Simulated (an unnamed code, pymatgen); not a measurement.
**Mg3NiN: diffraction from a script**

Aim: the powder lines of Mg3NiN, from the structure by a short script. A made-up structure: cell and coordinates come from a PBEsol relaxation of a made-up starting structure.

Library: pymatgen 2026.9.24; kinematic powder X-ray diffraction, neutral independent atoms without anomalous dispersion, Lorentz-polarisation factor of an unpolarised beam without monochromator. For the neutron runs: kinematic powder neutron diffraction, constant wavelength, bound coherent scattering lengths of natural elements, Lorentz factor 1/(sin² θ cos θ), nuclear scattering alone.

## Run 1: X-rays of λ = 1 Å

sample.cif:

```cif
data_sample
_cell_length_a 4.57700
_cell_length_b 4.57700
_cell_length_c 4.57700
_cell_angle_alpha 90.0000
_cell_angle_beta 90.0000
_cell_angle_gamma 90.0000
_space_group_name_H-M_alt 'Pm-3m'
_space_group_IT_number 221
loop_
_space_group_symop_operation_xyz
  'x,y,z'
  '-x,-y,-z'
  '-y,x,z'
  'y,-x,-z'
  '-x,-y,z'
  'x,y,-z'
  'y,-x,z'
  '-y,x,-z'
  'x,-y,-z'
  '-x,y,z'
  '-y,-x,-z'
  'y,x,z'
  '-x,y,-z'
  'x,-y,z'
  'y,x,-z'
  '-y,-x,z'
  'z,x,y'
  '-z,-x,-y'
  'z,-y,x'
  '-z,y,-x'
  'z,-x,-y'
  '-z,x,y'
  'z,y,-x'
  '-z,-y,x'
  '-z,x,-y'
  'z,-x,y'
  '-z,-y,-x'
  'z,y,x'
  '-z,-x,y'
  'z,x,-y'
  '-z,y,x'
  'z,-y,-x'
  'y,z,x'
  '-y,-z,-x'
  'x,z,-y'
  '-x,-z,y'
  '-y,z,-x'
  'y,-z,x'
  '-x,z,y'
  'x,-z,-y'
  '-y,-z,x'
  'y,z,-x'
  '-x,-z,-y'
  'x,z,y'
  'y,-z,-x'
  '-y,z,x'
  'x,-z,y'
  '-x,z,-y'
loop_
_atom_site_label
_atom_site_type_symbol
_atom_site_fract_x
_atom_site_fract_y
_atom_site_fract_z
_atom_site_occupancy
  Ni1 Ni 0.500000 0.500000 0.500000 1
  Mg1 Mg 0.500000 0.500000 0.000000 1
  N1 N 0.000000 0.000000 0.000000 1
```

run.py:

```python
from pymatgen.analysis.diffraction.xrd import XRDCalculator
from pymatgen.core import Structure

s = Structure.from_file("sample.cif")
print(s.composition.formula, "|", len(s), "sites | density %.3f g/cm^3" % s.density)
calc = XRDCalculator(wavelength=1, debye_waller_factors={"Ni": 0.62, "Mg": 0.77, "N": 0.99})
pat = calc.get_pattern(s, two_theta_range=(2, 75))
from math import pi
print("  2theta        Q        d        I  hkl")
for tt, d, i, hkls in zip(pat.x, pat.d_hkls, pat.y, pat.hkls):
    if i >= 2:
        print(f"{tt:8.3f} {2 * pi / d:8.4f} {d:8.4f} {i:8.2f}  " + " ".join("(" + " ".join(map(str, h["hkl"])) + ")x%d" % h["multiplicity"] for h in hkls))
```

```console
$ python run.py
```

```text
Mg3 Ni1 N1 | 5 sites | density 2.522 g/cm^3
  2theta        Q        d        I  hkl
  12.543   1.3728   4.5770   100.00  (1 0 0)x6
  17.775   1.9414   3.2364    42.44  (1 1 0)x12
  21.814   2.3777   2.6425     3.54  (1 1 1)x8
  25.240   2.7455   2.2885    66.70  (2 0 0)x6
  28.278   3.0696   2.0469    49.02  (2 1 0)x24
  31.041   3.3626   1.8686    15.47  (2 1 1)x24
  35.996   3.8828   1.6182    41.86  (2 2 0)x12
  38.262   4.1183   1.5257    23.39  (3 0 0)x6 (2 2 1)x24
  40.419   4.3411   1.4474     5.82  (3 1 0)x24
  44.472   4.7554   1.3213    12.63  (2 2 2)x8
  46.392   4.9496   1.2694     9.23  (3 2 0)x24
  48.252   5.1364   1.2233     5.75  (3 2 1)x48
  51.821   5.4911   1.1442     4.99  (4 0 0)x6
  53.541   5.6601   1.1101    10.23  (4 1 0)x24 (3 2 2)x24
  55.223   5.8242   1.0788     2.49  (3 3 0)x12 (4 1 1)x24
  58.490   6.1392   1.0234    11.48  (4 2 0)x24
  60.081   6.2908   0.9988     6.09  (4 2 1)x48
  64.711   6.7252   0.9343     7.05  (4 2 2)x24
  66.215   6.8639   0.9154     2.40  (5 0 0)x6 (4 3 0)x24
  67.701   6.9998   0.8976     2.12  (5 1 0)x24 (4 3 1)x48
  72.071   7.3926   0.8499     3.84  (5 2 0)x24 (4 3 2)x48
```

Run time: 0.93 s on 4 threads of AMD EPYC 9B45 (Zen 5) (shared host), peak memory 0.16 GiB.

21 lines are printed; the strongest is 100 at 12.54° (d = 4.577 Å).

## Run 2: neutrons of λ = 1.622 Å

Contents of run.py:

```python
from pymatgen.analysis.diffraction.neutron import NDCalculator
from pymatgen.core import Structure

s = Structure.from_file("sample.cif")
print(s.composition.formula, "|", len(s), "sites | density %.3f g/cm^3" % s.density)
calc = NDCalculator(wavelength=1.622)
pat = calc.get_pattern(s, two_theta_range=(5, 130))
print("two_theta,d_spacing,intensity,reflections")
for tt, d, i, hkls in zip(pat.x, pat.d_hkls, pat.y, pat.hkls):
    if i < 1:
        continue
    print(f"{tt:.3f},{d:.4f},{i:.2f}," + " ".join("(" + " ".join(map(str, h["hkl"])) + ")x%d" % h["multiplicity"] for h in hkls))
```

```console
$ python run.py
```

```text
Mg3 Ni1 N1 | 5 sites | density 2.522 g/cm^3
two_theta,d_spacing,intensity,reflections
20.412,4.5770,9.43,(1 0 0)x6
29.024,3.2364,49.03,(1 1 0)x12
35.745,2.6425,25.05,(1 1 1)x8
41.511,2.2885,79.64,(2 0 0)x6
46.683,2.0469,8.08,(2 1 0)x24
51.447,1.8686,35.13,(2 1 1)x24
60.155,1.6182,86.06,(2 2 0)x12
64.223,1.5257,6.08,(3 0 0)x6 (2 2 1)x24
68.157,1.4474,22.92,(3 1 0)x24
71.984,1.3800,24.11,(3 1 1)x24
75.730,1.3213,41.93,(2 2 2)x8
79.415,1.2694,3.71,(3 2 0)x24
83.056,1.2233,36.23,(3 2 1)x48
90.268,1.1442,26.39,(4 0 0)x6
93.869,1.1101,6.39,(4 1 0)x24 (3 2 2)x24
97.485,1.0788,23.99,(3 3 0)x12 (4 1 1)x24
101.132,1.0500,17.78,(3 3 1)x24
104.824,1.0234,97.67,(4 2 0)x24
108.581,0.9988,6.05,(4 2 1)x48
112.423,0.9758,15.52,(3 3 2)x24
120.466,0.9343,100.00,(4 2 2)x24
124.738,0.9154,4.00,(5 0 0)x6 (4 3 0)x24
129.243,0.8976,51.12,(5 1 0)x24 (4 3 1)x48
```

It took 0.96 s on 4 threads of AMD EPYC 9B45 (Zen 5) (shared host), peak memory 0.16 GiB.

23 lines are printed; the strongest is 422 at 120.47° (d = 0.934 Å).

**Reading.** The cell of run 1 is cubic, Pm-3m. In the true structure no condition holds for general hkl: the lattice is primitive. The space group sets no further condition on zones or rows. Absences alone leave P23, Pm-3, P432, P-43m and Pm-3m; intensities must choose among them.

[Logs are printed without paths, hosts, clocks, repeated set-up lines and the standing remarks that a program may print on its own settings, such as how far it seeks lower states.]

[A formula made up here can match a known compound.]
